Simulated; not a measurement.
**MgAs2 (built on the sites of a database entry of SrN2): phonon inputs changed**

Aim: a phonon run on MgAs2 (built on the sites of a database entry of SrN2) at the usual settings, then tests of other inputs against it.

Main program and level: unnamed code; DFT PBE+D3(BJ), scalar-relativistic, plane waves, PAW.

The structure was built from a prototype and need not be the compound's stable phase.

## (1) Set-up

It takes space group I4/mmm (No. 139, tetragonal). The conventional cell has a = 3.625 Å, b = 3.625 Å, c = 8.603 Å, α = 90.00°, β = 90.00°, γ = 90.00°. Mg has 10 As at 2.85 to 3.04 Å nearest. Nearest to As lie 1 As at 2.51 Å and 5 Mg at 2.85 to 3.04 Å. Farther neighbours are not listed.

Structure file:

```cif
data_structure
_symmetry_space_group_name_H-M 'I4/mmm'
_symmetry_Int_Tables_number 139
_cell_length_a 3.6250
_cell_length_b 3.6250
_cell_length_c 8.6034
_cell_angle_alpha 90.000
_cell_angle_beta 90.000
_cell_angle_gamma 90.000
_cell_volume 113.05
loop_
_atom_site_label
_atom_site_type_symbol
_atom_site_symmetry_multiplicity
_atom_site_Wyckoff_symbol
_atom_site_fract_x
_atom_site_fract_y
_atom_site_fract_z
_atom_site_occupancy
Mg1 Mg 2 a 0.00000 0.00000 0.00000 1
As1 As 4 e 0.00000 0.00000 0.35390 1
```

## (2) Modes at Γ

The cell comes from relaxations at this level that are not shown. The zone centre comes first: it holds the modes that light can see, as far as symmetry allows. No field response is asked, since the mesh shows no gap.

Contents of input.yaml:

```yaml
crystal:
  lattice:
    - [-1.8124776068, 1.8124776068, 4.3016932917]
    - [1.8124776068, -1.8124776068, 4.3016932917]
    - [1.8124776068, 1.8124776068, -4.3016932917]
  atoms:
    - { symbol: Mg, position: [0.0, 0.0, 0.0] }
    - { symbol: As, position: [0.3539007466, 0.3539007466, 0.0] }
    - { symbol: As, position: [0.6460992534, 0.6460992534, 0.0] }
kpoints:
  mp_grid: { grid: [16, 16, 16] }
hamiltonian:
  xc: pbe
  dispersion: d3bj
scf:
  occupations: { method: methfessel_paxton, width: 0.2 }
output:
  eigenvalues: true
phonons:
  method: dfpt
```

On the command line:

```bash
> dft run input.yaml --threads 8 --pin off --max-ram 14336MiB --backend cpu --events-out ev --progress --plain --runs-dir out
```

Numbers of over 12 decimals in the logs are rounded to 6 here.

What it wrote:

```text
zone centre: on kpoints.mp_grid the ground state, and the responses unless they are solved on pairs of k-points, stand on 621 of the mesh's 4096 k-points, reduced under 4 symmetry operations, with k and −k counted as one. Each operation leaves every solved displacement unchanged or reverses it
Engine: dft, x86_64-unknown-linux-gnu
Pseudopotentials: kind: paw
Pseudopotential: Mg, paw, valence charge 10, recommended cutoff 420 eV (normal), Mg.paw
Pseudopotential: As, paw, valence charge 15, recommended cutoff 420 eV (normal), As.paw
Functional definition: PBE
  parameter kappa = 0.804
  parameter beta = 0.066725
  exchange = pbe_x(kappa = kappa, mu = beta*pi^2/3)
  correlation = pbe_c(beta = beta)
Crystal: 3 atoms, lattice volume = 56.526 Å³
Basis set: ecut = 420 eV, 1075 PW (Γ), exchange–correlation on 72×72×72 points (8 copies of the dense FFT grid, shifted against one another)
Bands: 24, of which v1, the nominal top of the filled ones, is band 20 counted from 1 (19 counted from 0)
Symmetry: 16 space group operations
k-points: 621 of 4096 (irreducible under 4 space group operations, time reversal used)
Non-local potential: Mg, projectors of the file, l = 0: 3, l = 1: 2, l = 2: 1
Non-local potential: As, projectors of the file, l = 0: 2, l = 1: 2, l = 2: 3, l = 3: 1
PAW form: soft (Blöchl's): semilocal exchange-correlation on the pseudo side does not see the compensation charge
PAW one-centre angular grid: Mg, 110 points (default); XC on 64 Gauss nodes
PAW one-centre angular grid: As, 590 points (default); XC on 64 Gauss nodes
Initial density: superposition of atomic densities (neutral atoms: chi_scale 0, normalization atom), corrected by the library's trained network
Initial wavefunctions: pseudopotential atomic-orbital guess
Functional: x = pbe(κ = 0.804, μ = 0.219515), c = pbe(β = 0.066725)
SCF iter   1: F=—  HF=-11637.426747 eV  |F-HF|=—  |Δ(HF+E_count)|=         —  Δρ=1.96e-3  dr2=2.37e-3  ethr=1.77e-3  ⟨swp⟩=5.1  Hψ=59756  notcnv=0
preconditioner: auto → Kerker (q_TF=auto, 2.575 Å⁻¹)  [metal: Δε(μ)=0.011 eV  Ē_g=8.823 eV  σ=0.200 eV  W_gap=0.05  n_scr=14 (ndim 8)  ℏωp=17.1 eV  f_vac=0.000  D(μ)=1.31/eV (n_scr^D=10)]
SCF iter   2: F=—  HF=-11637.426243 eV  |F-HF|=—  |Δ(HF+E_count)|=   5.04e-4  S|Δr|=    0.00e0  Δρ=1.24e-3  dr2=1.06e-3  ethr=5.92e-6  ⟨swp⟩=2.0  Hψ=28704  notcnv=0
SCF iter   3: F=—  HF=-11637.426105 eV  |F-HF|=—  |Δ(HF+E_count)|=   1.38e-4  S|Δr|=    0.00e0  Δρ=3.41e-4  dr2=3.09e-5  ethr=2.64e-6  ⟨swp⟩=2.0  Hψ=26688  notcnv=0
SCF iter   4: F=—  HF=-11637.426073 eV  |F-HF|=—  |Δ(HF+E_count)|=   3.16e-5  S|Δr|=    0.00e0  Δρ=1.51e-4  dr2=7.38e-6  ethr=7.72e-8  ⟨swp⟩=2.0  Hψ=26375  notcnv=0
SCF iter   5: F=—  HF=-11637.426072 eV  |F-HF|=—  |Δ(HF+E_count)|=   1.23e-6  S|Δr|=    0.00e0  Δρ=4.98e-5  dr2=1.01e-6  ethr=1.85e-8  ⟨swp⟩=2.0  Hψ=27057  notcnv=0
SCF iter   6: F=—  HF=-11637.426071 eV  |F-HF|=—  |Δ(HF+E_count)|=   6.99e-7  S|Δr|=    0.00e0  Δρ=3.11e-5  dr2=3.89e-7  ethr=2.51e-9  ⟨swp⟩=2.0  Hψ=27112  notcnv=0
SCF iter   7: F=—  HF=-11637.426071 eV  |F-HF|=—  |Δ(HF+E_count)|=   2.49e-7  S|Δr|=    0.00e0  Δρ=7.38e-6  dr2=2.98e-8  ethr=9.74e-10  ⟨swp⟩=2.0  Hψ=27300  notcnv=0
SCF iter   8: F=—  HF=-11637.426071 eV  |F-HF|=—  |Δ(HF+E_count)|=   7.01e-9  S|Δr|=    0.00e0  Δρ=1.54e-6  dr2=1.76e-9  ethr=7.44e-11  ⟨swp⟩=2.0  Hψ=27285  notcnv=0
SCF iter   9: F=—  HF=-11637.426071 eV  |F-HF|=—  |Δ(HF+E_count)|=  6.37e-11  S|Δr|=    0.00e0  Δρ=3.74e-7  dr2=7.58e-11  ethr=4.41e-12  ⟨swp⟩=2.7  Hψ=25393  notcnv=0
SCF iter  10: F=-11637.426071 eV  HF=-11637.426071 eV  |F-HF|=3.64e-12  |Δ(HF+E_count)|=  5.46e-12  S|Δr|=    0.00e0  Δρ=7.42e-8  dr2=3.11e-12  ethr=1.00e-12  ⟨swp⟩=5.8  Hψ=70138  notcnv=0
SCF 1 converged in 10 iterations: F = -11637.426071 eV  dr2 = 3.11e-12
  greatest PAW one-centre occupation: 1.000 electrons in one spin orbital (limit 2), on the Mg atom at site 0 (counted from 0), in its partial waves of l = 0
DFPT response loops at Γ: preconditioner auto → Kerker (q_TF=auto, 2.575 Å⁻¹) (partly filled bands, converged f_vac=0.000); β = 1.00, the filter's whole step (`scf.mixing.beta` (0.50) is not read by the response loops under this deck's `scf.mixing.preconditioner`; to damp them name `kerker` or `kerker_dos`, under which they read `scf.mixing.beta`, and type it under 1.00, their step now; both keys bind the ground state too); Broyden in place of MSR1
SCF converged after 10 iterations
Stability not checked: this state was not tested for a lower state beside it, because cold or Methfessel-Paxton smearing, or corrected tetrahedra, fill the levels in a way that the test cannot read (fill_not_monotonic; see scf.lower_state_search)
Free energy (F): -11637.426071 eV
Harris-Foulkes:  -11637.426071 eV  (|F-HF|=3.64e-12)
Internal energy: -11637.425892 eV  (E = F + TS)
E sigma→0 (E₀):  -11637.426026 eV
Entropy (-TS):   -0.000179 eV (-0.060 meV/atom)
Fermi energy:    10.625405 eV
--- Per-component energies (eV) ---
  E_band       = -763.911157
  E_kinetic    = 283.001050
  E_local      = -4590.458204  (includes V_loc(G=0)·N_el)
  E_nonlocal   = -1246.447639
  E_hartree    = 2274.784618
  E_xc         = -188.678413
  E_vxc        = -197.534493  (∫ρ·V_xc dr)
  E_paw        = -3961.527330  (= ΣΔE_a)
  E_vpaw       = 437.958905  (= ΣTr[D̂ρ^β])
  E_aug_tail   = 0.000010  (compensation charges beyond the density's cutoff)
  E_ewald      = -4206.819981
  E_disp       = -1.280002  (pairwise vdW)
  E_smearing   = -0.000179  (= −TS)
  E_closure    = -0.000000  (closes the sum)
  Σ components = -11637.426071   (vs F -11637.426071, Δ=0.00e0)
--- Band table (eV; the first three rows and the last of 621) ---
  k-point 0: bands = [... 16 lower, 5.6854, 10.0794, 10.0794, 10.4882, 10.4882, 11.1309, 13.0788, 15.1715]
  k-point 1: bands = [... 16 lower, 5.7194, 9.5895, 9.8489, 10.0385, 10.2320, 11.8351, 13.6678, 15.5573]
  k-point 2: bands = [... 16 lower, 5.8002, 9.0350, 9.2580, 9.2982, 9.6484, 13.0068, 14.7824, 16.5135]
  k-point 620: bands = [... 16 lower, 8.4867, 8.4867, 8.6179, 13.1804, 13.6591, 13.6844, 13.6844, 13.6991]
--- Phonons (Γ-DFPT): 4 representative perturbations + reference, on 621 of 4096 k-points (Σ response iterations 12) ---
  k mesh reduced under 4 symmetry operations, with k and −k counted as one. Each operation leaves every solved displacement unchanged or reverses it
  ASR residual: 1.846e-5 → 0.000e0 eV/Å²; symmetrization residual: 6.204e-7 eV/Å²
  pairwise dispersion correction: d3bj (s6 = 1.0, s8 = 0.7875, a1 = 0.4289, a2_bohr = 4.4407), with the weights of each atom's references fixed at the reference crystal's, and the forces and stress that the weights' published response gives there kept as a pressure on the atom's counted neighbours (hamiltonian.dispersion)
  ASR residual per site (eV/Å²): 1.32e-5 1.85e-5 1.85e-5
  Γ frequencies (cm⁻¹): 0.00 0.00 0.00 90.24 90.24 150.28 175.32 221.85 221.85
  non-analytic LO–TO correction: not included (Born effective charges unavailable; polar crystals: no LO–TO splitting at Γ)
```

Elapsed: 41 s, on 8 threads of AMD EPYC 9R14 (Zen 4), shared host; peak memory 2.7 GiB.

Numbers from this step:

```yaml
volume_per_atom: 18.84 Å³
gap_on_the_k_mesh: 0 eV
sum_rule_residual_before_enforcement: 1.85e-5 eV/Å²
point_group: 4/mmm
highest_optical_mode_at_the_zone_centre_no_lo_to_term: 221.8 cm⁻¹
lowest_optical_zone_centre_mode: 90.24 cm⁻¹
```

Patterns of degenerate modes are one choice out of their space. Modes at Γ, with each element's share of the kinetic energy:

```csv
mode,frequency (cm⁻¹),symmetry,Mg %,As %
1,0.0,acoustic,14,86
2,0.0,acoustic,14,86
3,0.0,acoustic,14,86
4,90.2,Eg,0,100
5,90.2,Eg,0,100
6,150.3,A1g,0,100
7,175.3,A2u,86,14
8,221.8,Eu,86,14
9,221.8,Eu,86,14
```

Displacements in mode 4 (90.2 cm⁻¹), the largest set to 1:
```
Mg1  0.00  0.00  0.00
As2  1.00 -0.17  0.00
As3 -1.00  0.17  0.00
```

Displacements in mode 7 (175.3 cm⁻¹), the largest set to 1:
```
Mg1  0.00  0.00  1.00
As2  0.00  0.00 -0.16
As3  0.00  0.00 -0.16
```

Before it was imposed, the acoustic sum rule was missed by 1.8e-5 eV/Å². Small misses are needed for a sound result but don't prove that mesh and cutoff are converged. The lowest optical mode is real, 90.2 cm⁻¹.

## (3) Phonons on a q mesh

Stability and thermal properties need the whole zone. Linear response on a 4×4×4 q mesh gives force constants as far as a supercell of that size would.

input.yaml, as its differences from that of step 2:

```diff
@@ -20 +20,10 @@
   method: dfpt
+  qmesh: [4, 4, 4]
+  temperatures: { t_max: 1000, t_step: 50 }
+  qpath:
+    path:
+      - [[0.0, 0.0, 0.0], [0.0, 0.0, 0.5], [0.25, 0.25, 0.25], [0.0, 0.5, 0.0], [0.0, 0.0, 0.0], [0.5, 0.5, -0.5], [0.29438195, 0.70561805, -0.29438195]]
+      - [[-0.29438195, 0.29438195, 0.29438195], [0.0, 0.0, 0.0]]
+      - [[0.0, 0.0, 0.5], [-0.08876391, 0.08876391, 0.5]]
+      - [[0.5, 0.5, -0.08876391], [0.5, 0.5, -0.5]]
+    npoints: 10
```

What it wrote:

```text
Warning: phonons: the dynamical matrix that this run interpolates holds no multipole term above the dipole-dipole one, and a site of this crystal is no centre of inversion, so its interpolated transverse optical and acoustic branches and sound speeds can stay off near Gamma, and the density of states and the thermodynamics with them. What a run solves at a wave vector of phonons.qpoints, Gamma apart, where the deck admits one, is free of this, and under fd what a larger phonons.supercell samples
[...]
Crystal: 3 atoms, lattice volume = 56.526 Å³
Basis set: ecut = 420 eV, 1075 PW (Γ), exchange–correlation on 72×72×72 points (8 copies of the dense FFT grid, shifted against one another)
Bands: 24, of which v1, the nominal top of the filled ones, is band 20 counted from 1 (19 counted from 0)
Symmetry: 16 space group operations
k-points: 349 of 4096
[...]
SCF iter   1: F=—  HF=-11637.426722 eV  |F-HF|=—  |Δ(HF+E_count)|=         —  Δρ=1.96e-3  dr2=2.36e-3  ethr=1.77e-3  ⟨swp⟩=5.1  Hψ=33516  notcnv=0
[...]
SCF iter  10: F=-11637.426071 eV  HF=-11637.426071 eV  |F-HF|=1.82e-12  |Δ(HF+E_count)|=  7.28e-12  S|Δr|=    0.00e0  Δρ=7.42e-8  dr2=3.13e-12  ethr=1.00e-12  ⟨swp⟩=5.8  Hψ=39716  notcnv=0
SCF 1 converged in 10 iterations: F = -11637.426071 eV  dr2 = 3.13e-12
[...]
iter 1 solved again at ethr=2.68e-8 eV; its pass at ethr=3.10e-3 eV (dr2=1.07e-5 eV) is discarded
SCF iter   1: F=—  HF=-11637.426071 eV  |F-HF|=—  |Δ(HF+E_count)|=         —  Δρ=3.30e-7  dr2=2.83e-11  ethr=2.68e-8  ⟨swp⟩=3.2  Hψ=58930  notcnv=0
eigensolver tolerance schedule: the retry pair's looser diagonalisation over-reported the residual by 378672.43 of it (diagonalisation noise at an unbounded share of the residual, at the tolerance the schedule requests for it); recorded, not acted on — ethr = c·dr2/N_el stays at c = 1.0e-1
[...]
SCF iter   2: F=—  HF=-11637.426071 eV  |F-HF|=—  |Δ(HF+E_count)|=   1.08e-7  S|Δr|=    0.00e0  Δρ=2.09e-7  dr2=7.76e-12  ethr=1.00e-12  ⟨swp⟩=3.3  Hψ=41091  notcnv=0
SCF iter   3: F=-11637.426071 eV  HF=-11637.426071 eV  |F-HF|=9.09e-12  |Δ(HF+E_count)|=  1.82e-12  S|Δr|=    0.00e0  Δρ=1.32e-7  dr2=3.55e-12  ethr=1.00e-12  ⟨swp⟩=2.0  Hψ=16673  notcnv=0
SCF 2 converged in 3 iterations: F = -11637.426071 eV  dr2 = 3.55e-12
phonons: the bands overlap, so this run is a metal and interpolates without the dipole-dipole term. If the crystal is really an insulator or semiconductor, its LO-TO splitting is missing
NSCF: frozen V_eff on 349 k-points
[...]
DFPT response loops at q = (0, 0, 0) (fractional): preconditioner auto → Kerker (q_TF=auto, 2.575 Å⁻¹) (partly filled bands, converged f_vac=0.000); β = 1.00, the filter's whole step (`scf.mixing.beta` (0.50) is not read by the response loops under this deck's `scf.mixing.preconditioner`; to damp them name `kerker` or `kerker_dos`, under which they read `scf.mixing.beta`, and type it under 1.00, their step now; both keys bind the ground state too); Broyden in place of MSR1
[...]
phonons.qmesh, q = [0.0000, 0.2500, 0.2500]: its response loops start from zero, take more passes and end by a threshold: the memory limit or budget leaves too little room for the subspace of the ground state's own states beside the solves, or none could be made (phonons.method)
[...]
SCF converged after 10 iterations
[...]
Free energy (F): -11637.426071 eV
[...]
Internal energy: -11637.425892 eV  (E = F + TS)
E sigma→0 (E₀):  -11637.426026 eV
Entropy (-TS):   -0.000179 eV (-0.060 meV/atom)
Fermi energy:    10.625405 eV
[...]
--- Band table (eV; the first three rows and the last of 349) ---
  k-point 0: bands = [... 16 lower, 5.6854, 10.0794, 10.0794, 10.4882, 10.4882, 11.1309, 13.0788, 15.1715]
  k-point 1: bands = [... 16 lower, 5.7194, 9.5895, 9.8489, 10.0385, 10.2320, 11.8351, 13.6678, 15.5573]
  k-point 2: bands = [... 16 lower, 5.8002, 9.0350, 9.2580, 9.2982, 9.6484, 13.0068, 14.7824, 16.5135]
  k-point 348: bands = [... 16 lower, 8.4867, 8.4867, 8.6179, 13.1804, 13.6591, 13.6844, 13.6844, 13.6991]
--- Phonons (Γ-DFPT): 4 representative perturbations + reference (Σ response iterations 12) ---
  ASR residual: 1.981e-5 → 0.000e0 eV/Å²; symmetrization residual: 6.315e-7 eV/Å²
[...]
ASR residual per site (eV/Å²): 1.63e-5 1.98e-5 1.98e-5
  Γ frequencies (cm⁻¹): 0.00 0.00 0.00 90.24 90.24 150.28 175.32 221.85 221.85
--- Phonons (arbitrary-q DFPT): 13 irreducible q on the 4×4×4 mesh ---
  q = [0.0000, 0.0000, 0.0000] (star 1, of the zone-centre solve; hermiticity 3.34e-7, symmetrization 5.81e-13): -0.00 0.00 0.00 90.24 90.24 150.28 175.32 221.85 221.85
  q = [0.0000, 0.0000, 0.2500] (star 4, 4 solved perturbations in 6672 linear systems a pass and spin channel, the states on 2176 of 4096 k-point pairs; hermiticity 2.31e-7, symmetrization 2.74e-12): -20.68 39.66 42.98 66.22 98.31 156.30 184.88 229.94 231.63
[...]
q = [0.0000, 0.2500, 0.0000] (star 8, 6 solved perturbations on 2176 of 4096 k-point pairs; hermiticity 6.65e-7, symmetrization 1.07e-12): 28.76 52.87 54.87 77.49 83.53 147.99 184.82 207.82 229.79
[...]
sum rule: each row above includes the acoustic sum rule's correction from the zone centre's row sums; it moved no ω² by more than (0.43 cm⁻¹)²
  mesh force constants: q→R imaginary residual 1.83e-18; ASR residual 1.981e-5 → 0.000e0 eV/Å²; symmetrization residual 8.882e-16 eV/Å²
  interpolated dispersion: 94 rows × 9 modes
  density of states and harmonic sums: on the 20×20×24 q-mesh, interpolated from the force constants of a 4×4×4 supercell (no non-analytic term)
  largest difference from the sums on the solved wave vectors: F 8.22e-2 eV, S 1.03e-4 and C_V 2.11e-5 eV/K
  zero-point energy: 0.066042 eV/cell   skipped modes (ω ≤ 0): 1293, of them read as no rigid motion or as one in doubt: 1290 (5.515e-1 modes/cell left out, lowest -66.31 cm⁻¹)   left out of the sums: 6.13e-2 of the cell's modes: C_V's classical limit lies that fraction below 3 k_B per atom; for a crystal, a wire or a layer, F and S can be off by more, and a phonons.interpolated_qmesh denser along its periods is the remedy for the sampling
```

Run time: 33 min. Hardware: 8 threads; peak memory 10 GiB; 4.1 h of CPU time.

This step gave:

| Quantity | Value |
| --- | --- |
| sum-rule residual before enforcement | 1.98e-5 eV/Å² |
| lowest frequency on the path | -66.31 cm⁻¹ |
| highest frequency on the path or at a solved wavevector | 252.2 cm⁻¹ |
| lowest mode on the q mesh (acoustic modes at Γ apart) | -66.31 cm⁻¹ |

Frequencies (cm⁻¹) solved at each irreducible wavevector; negative means imaginary. Frequencies by wavevector, by row:

```csv
q in reciprocal lattice units,star,mode 1,mode 2,mode 3,mode 4,mode 5,mode 6,mode 7,mode 8,mode 9
0 0 0,1,0,0,0,90.2,90.2,150.3,175.3,221.8,221.8
0 0 0.25,4,-20.7,39.7,43,66.2,98.3,156.3,184.9,229.9,231.6
0 0 -0.5,2,-66.3,39.9,48.3,89.1,92.9,172.8,179.9,235.4,240.7
0 0.25 0,8,28.8,52.9,54.9,77.5,83.5,148,184.8,207.8,229.8
0 0.25 0.25,16,-9.9,51.3,60.9,72.7,86.3,157.9,183.8,220.1,242.1
0 -0.5 0,4,48.6,52.5,72.8,74,107.6,122.9,192.2,197.4,243
0 -0.5 0.25,8,-41.2,47.4,59.6,81.5,93.1,136.3,182.1,226.9,231.2
0.25 0.25 0.25,2,33.2,33.2,37.5,89.2,89.2,139,189.8,237.9,237.9
0.25 0.25 -0.25,2,-15.7,16.7,16.7,79.5,79.5,140.8,194.6,220.8,220.8
0.25 -0.5 -0.5,8,-16.3,40.6,46.9,76,77.8,144.7,185,210.9,245.3
0.25 -0.25 0.25,4,-17.4,36.9,67.5,74,105.1,134.1,192.8,197.2,245.3
0.25 -0.25 -0.5,4,-29,57.6,62.2,86,86.7,148.4,184.4,230.1,231.2
-0.5 -0.5 -0.5,1,21.5,21.5,63.5,82.2,82.2,172.4,189.1,218.6,218.6
```

Symmetry leaves 13 wavevectors to solve. The lowest mode among them, the acoustic zeros apart, lies at q = (0, 0, -0.5) and is imaginary, 66.3i cm⁻¹, so the energy falls along it.

(Part 1 of 2 ends here.)

[Logs are printed without paths, hosts, clocks, repeated set-up lines and the standing remarks that a program may print on its own settings, such as how far it seeks lower states.]

[Hosts, paths, dates, database ids (printed as entryN), source tags and the programs' standing remarks are cut or masked in the printed files.]
